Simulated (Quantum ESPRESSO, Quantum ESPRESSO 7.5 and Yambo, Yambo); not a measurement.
## Excitons of Diamond (Fd-3m, 2 atoms a cell) on ever denser meshes

Aim: the absorption spectrum of Diamond (Fd-3m, 2 atoms a cell) with electron-hole interaction, and what each part of the kernel does.

Main program and level: Quantum ESPRESSO 7.5 and Yambo 5.3.0; PBE and many-body steps on it, plane waves.

### 1. The starting structure

The structure is cubic, space group Fd-3m (No. 227). The conventional cell has a = 3.567 Å, b = 3.567 Å, c = 3.567 Å, α = 90.00°, β = 90.00°, γ = 90.00°. C has 4 C at 1.54 Å nearest.

The cell and positions come from the Crystallography Open Database and are kept as given unless a step says otherwise.

### 2. Empty states on the mesh, 6×6×6 mesh, 29 bands

This step: Quantum ESPRESSO 7.5; DFT, PBE, plane waves, norm-conserving pseudopotentials.

The sums over transitions need many empty states on a uniform mesh; this step solves for them.

pw.in reads:

```
&control
  calculation = 'nscf'
  prefix = 'x'
  outdir = 'o'
  pseudo_dir = 'pseudo'
/
&system
  ibrav = 0
  nat = 2
  ntyp = 1
  ecutwfc = 74.0
  nbnd = 29
  force_symmorphic = .true.
/
&electrons
  conv_thr = 1e-9
  electron_maxstep = 80
  diago_full_acc = .true.
  diago_thr_init = 5e-6
/
ATOMIC_SPECIES
  C 12.011 C.upf
CELL_PARAMETERS angstrom
  -0.0000000000 1.7833700000 1.7833700000
  1.7833700000 -0.0000000000 1.7833700000
  1.7833700000 1.7833700000 0.0000000000
ATOMIC_POSITIONS crystal
  C 0.0000000000 0.0000000000 0.0000000000
  C 0.2500000000 0.2500000000 0.2500000000
K_POINTS automatic
  6 6 6 0 0 0
```

Started as:

```
$ OMP_NUM_THREADS=1 mpirun -n 4 pw.x -nk 4 -in pw.in > pw.out
```

Log:

```text
Program PWSCF v.7.5 starts

     This program is part of the open-source Quantum ESPRESSO suite
     for quantum simulation of materials; please cite
         "P. Giannozzi et al., J. Phys.:Condens. Matter 21 395502 (2009);
         "P. Giannozzi et al., J. Phys.:Condens. Matter 29 465901 (2017);
         "P. Giannozzi et al., J. Chem. Phys. 152 154105 (2020);
     in publications or presentations arising from this work. More details at

     Atomic positions and unit cell read from directory:
     o/x.save/

     Message from routine setup:
[...]
k = 0.2357 0.2357-0.2357 (   823 PWs)   bands (ev):

[...]
34.3199  36.7661  36.7661  38.6444  52.6120  52.6120  57.2882  57.6784
    57.6784  63.1509  71.6978  71.6978  77.7402  81.1449  81.1449  88.2087
    88.2087  90.9546  91.2942  91.2991  91.2991

          k =-0.3536-0.3536 0.3536 (   832 PWs)   bands (ev):

     [... further k-points ...]

     highest occupied, lowest unoccupied level (ev):    13.3585   17.5657

     XML data file, pseudopotentials, collected wavefunctions

=------------------------------------------------------------------------------=
   JOB DONE.
=------------------------------------------------------------------------------=
```

The job ended after 1.2 s (4 MPI ranks of Arm Neoverse V1, shared host; peak memory 0.05 GiB).

This step gave:

| Quantity | Value |
| --- | --- |
| gap | 4.207 eV |
| k of the valence top | 0, 0, 0 |
| k of the conduction bottom | 0, 0.3333, 0.3333 |
| least direct gap | 5.626 eV |
| k points computed | 16 |
| lowest point of the top converged band, above the valence top | 77.6833 eV |

On this mesh the gap is 4.207 eV.

The density comes from a self-consistent run that is not shown.

### 3. Conversion and set-up

This step: Yambo 5.3.0; conversion and set-up on PBE, plane waves, norm-conserving pseudopotentials.

The states are converted to the many-body program's format and the q mesh is built.

Started as:

```
$ (cd o/x.save; p2y > p2y.log; mv SAVE ../..); yambo > setup.log
```

Log:

```text
 Yambo, version 5.3.0

 [02] CORE Variables Setup
 =========================

  [02.01] Unit cells
  ==================

  Cell kind             :  FCC
  Atoms in the cell     :  C
  number of C  atoms    :  2

  List of atomic masses
  Mass of C     :  12.01100

  List of atomic coordinates    : [cc]
  C1       :  0.000000  0.000000  0.000000  order 1
  C2       :  1.685040  1.685040  1.685040  order 2

  Alat factors          :  3.370081  3.370081  3.370081 [a.u.]
  Direct lattice volume :  76.55102 [a.u.]
  Direct lattice vectors:  A[ 1 ]  A[ 2 ]  A[ 3 ]
[...]
Q [ 1]         [rlu]:  0.000000  0.000000  0.000000
 Q [ 2]         [rlu]:  0.39018E-17  0.39018E-17  0.16667
 Q [ 3]         [rlu]:  0.78036E-17  0.78036E-17  0.33333
[...]
Q [ 8]         [rlu]:  0.84430E-16  0.16667     -0.33333
 Q [ 9]         [rlu]: -0.37578E-16  0.16667     -0.16667
 Q [10]         [rlu]:  0.17390E-18  0.33333      0.33333
     [... 4 further rows ...]
 Q [15]         [rlu]:  0.166667  0.333333 -0.333333
 Q [16]         [rlu]:  0.166667 -0.500000 -0.333333

  [03.01] X indexes
  =================

   [03.01.01] Sigma indexes
   ========================

 [06] Game Over & Game summary
```

Hardware: 1 MPI rank.

### 4. Screening and self-energy, 6×6×6 mesh, 29 bands, screening to 163.3 eV

Now the one-shot GW correction: screening in the RPA, then the self-energy of the levels asked for.

This step: G0W0 on PBE, plane waves, norm-conserving pseudopotentials.

gw1.in reads:

```
HF_and_locXC
gw0
dyson
ppa
em1d
rim_cut
RandQpts= 1000000
RandGvec= 1 RL
EXXRLvcs= 74 Ry
VXCRLvcs= 296 Ry
Chimod= "HARTREE"
% BndsRnXp
 1 | 29 |
%
NGsBlkXp= 12 Ry
% LongDrXp
 1 | 1 | 1 |
%
% GbndRnge
 1 | 29 |
%
DysSolver= "n"
ExtendOut
PPAPntXp= 27.21138 eV
% QPkrange
 1 | 1 | 3 | 6 |
 10 | 10 | 3 | 6 |
%
```

Started as:

```
$ OMP_NUM_THREADS=1 mpirun -n 4 yambo -F gw1.in -J gw1 -C gw1 > gw1.log
```

Log:

```text
 Yambo, version 5.3.0

 [02] CORE Variables Setup
 =========================

  [... cell, symmetries and grids as in the set-up ...]

  [02.05] Energies & Occupations
  ==============================

  [X] === General ===
  [X] Electronic Temperature                        :  0.000000  0.000000 [eV K]
  [X] Bosonic    Temperature                        :  0.000000  0.000000 [eV K]
  [X] Finite Temperature mode                       : no
  [X] El. density                                   :  0.70524E+24 [cm-3]
[...]
QP @ state[ 1 ] b range                          :   3   6
   QP @ state[ 2 ] K range                          :  10  10
   QP @ state[ 2 ] b range                          :   3   6
   GF energies kind                                 : Perdew, Burke & Ernzerhof(X)+Perdew, Burke & Ernzerhof(C)
   GF WF`s kind                                     : Perdew, Burke & Ernzerhof(X)+Perdew, Burke & Ernzerhof(C)
   Xs energies kind                                 : Perdew, Burke & Ernzerhof(X)+Perdew, Burke & Ernzerhof(C)
   Xs WF`s kind                                     : Perdew, Burke & Ernzerhof(X)+Perdew, Burke & Ernzerhof(C)

 [11] Game Over & Game summary
```

Hardware: 4 MPI ranks.

This step gave:

* G0W0 gap on the points computed: 5.457 eV
* starting gap on the mesh: 4.207 eV
* k of the valence top: 0, 0, 0
* k of the conduction bottom: 0, 0.3333, 0.3333
* least direct G0W0 gap on the computed points: 7.369 eV

The gap on the mesh goes from 4.21 eV to 5.46 eV, a correction of +1.25 eV.

The gap opens by 1.250 eV; the next steps shift the empty bands rigidly by 1.743 eV, the correction at the start's least direct gap.

### 5. Empty states on the mesh, 6×6×6 mesh, 12 bands

This step: Quantum ESPRESSO 7.5; DFT, PBE, plane waves, norm-conserving pseudopotentials.

Changes to pw.in since step 2:

```diff
@@ -11,3 +11,3 @@
   ecutwfc = 74.0
-  nbnd = 29
+  nbnd = 12
   force_symmorphic = .true.
```

Started as:

```
$ OMP_NUM_THREADS=1 mpirun -n 4 pw.x -nk 4 -in pw.in > pw.out
```

Log:

```text
[banner, memory and clock lines left out]
Program PWSCF v.7.5 starts

     Atomic positions and unit cell read from directory:
     o/x.save/

     Message from routine setup:
     using ibrav=0 with symmetry is DISCOURAGED, use correct ibrav instead

     G-vector sticks info

     bravais-lattice index     =            0
     lattice parameter (alat)  =       4.7660  a.u.
     unit-cell volume          =      76.5510 (a.u.)^3
     number of atoms/cell      =            2
     number of atomic types    =            1
     number of electrons       =         8.00
[...]
-8.1303  13.3585  13.3585  13.3585  18.9841  18.9841  18.9841  26.6878
    32.6551  40.2185  40.2188  40.9884

          k = 0.1179 0.1179-0.1179 (   830 PWs)   bands (ev):

    -7.3639   9.6008  12.3335  12.3335  20.3281  20.3281  20.7923  27.3271
    33.6453  36.3816  36.3816  39.2605

          k = 0.2357 0.2357-0.2357 (   823 PWs)   bands (ev):

    -5.1154   3.9798  11.0309  11.0309  21.6849  21.6849  21.9737  28.6166
    34.3199  36.7661  36.7661  38.6444

          k =-0.3536-0.3536 0.3536 (   832 PWs)   bands (ev):

     [... further k-points ...]

     highest occupied, lowest unoccupied level (ev):    13.3585   17.5657

     XML data file, pseudopotentials, collected wavefunctions
```

It took 0.87 s on 4 MPI ranks; peak memory 0.05 GiB; 3.2 s of CPU time.

This step gave:

```
gap                                                           : 4.207 eV
k of the valence top                                          : 0, 0, 0
k of the conduction bottom                                    : 0, 0.3333, 0.3333
least direct gap                                              : 5.626 eV
k points computed                                             : 16
lowest point of the top converged band, above the valence top : 25.29 eV
```

On this mesh the gap is 4.207 eV.

### 6. Conversion and set-up

This step: Yambo 5.3.0; conversion and set-up on PBE, plane waves, norm-conserving pseudopotentials.

Started as:

```
$ (cd o/x.save; p2y > p2y.log; mv SAVE ../..); yambo > setup.log
```

Log:

```text
 Yambo, version 5.3.0

 [02] CORE Variables Setup
 =========================

  [02.01] Unit cells
  ==================

  Cell kind             :  FCC
  Atoms in the cell     :  C
  number of C  atoms    :  2

  List of atomic masses
  Mass of C     :  12.01100

  List of atomic coordinates    : [cc]
  C1       :  0.000000  0.000000  0.000000  order 1
  C2       :  1.685040  1.685040  1.685040  order 2

  Alat factors          :  3.370081  3.370081  3.370081 [a.u.]
  Direct lattice volume :  76.55102 [a.u.]
  Direct lattice vectors:  A[ 1 ]  A[ 2 ]  A[ 3 ]
[...]
Q [ 1]         [rlu]:  0.000000  0.000000  0.000000
 Q [ 2]         [rlu]:  0.39018E-17  0.39018E-17  0.16667
 Q [ 3]         [rlu]:  0.78036E-17  0.78036E-17  0.33333
[...]
Q [ 8]         [rlu]:  0.84430E-16  0.16667     -0.33333
 Q [ 9]         [rlu]: -0.37578E-16  0.16667     -0.16667
 Q [10]         [rlu]:  0.17390E-18  0.33333      0.33333
     [... 4 further rows ...]
 Q [15]         [rlu]:  0.166667  0.333333 -0.333333
 Q [16]         [rlu]:  0.166667 -0.500000 -0.333333

  [03.01] X indexes
  =================

   [03.01.01] Sigma indexes
   ========================

 [06] Game Over & Game summary
```

(Part 1 of 4 ends here.)

[Paths, hosts, dates, memory and timing lines, banners, echoed tables and standing remarks are left out of the program output.]

[Logs are printed without paths, hosts, clocks, repeated set-up lines and the standing remarks that a program may print on its own settings, such as how far it seeks lower states.]

[Runs of the session that timed out or met a known fault of the program may be left out.]

[Hosts, paths, dates, database ids (printed as entryN), source tags and the programs' standing remarks are cut or masked in the printed files.]
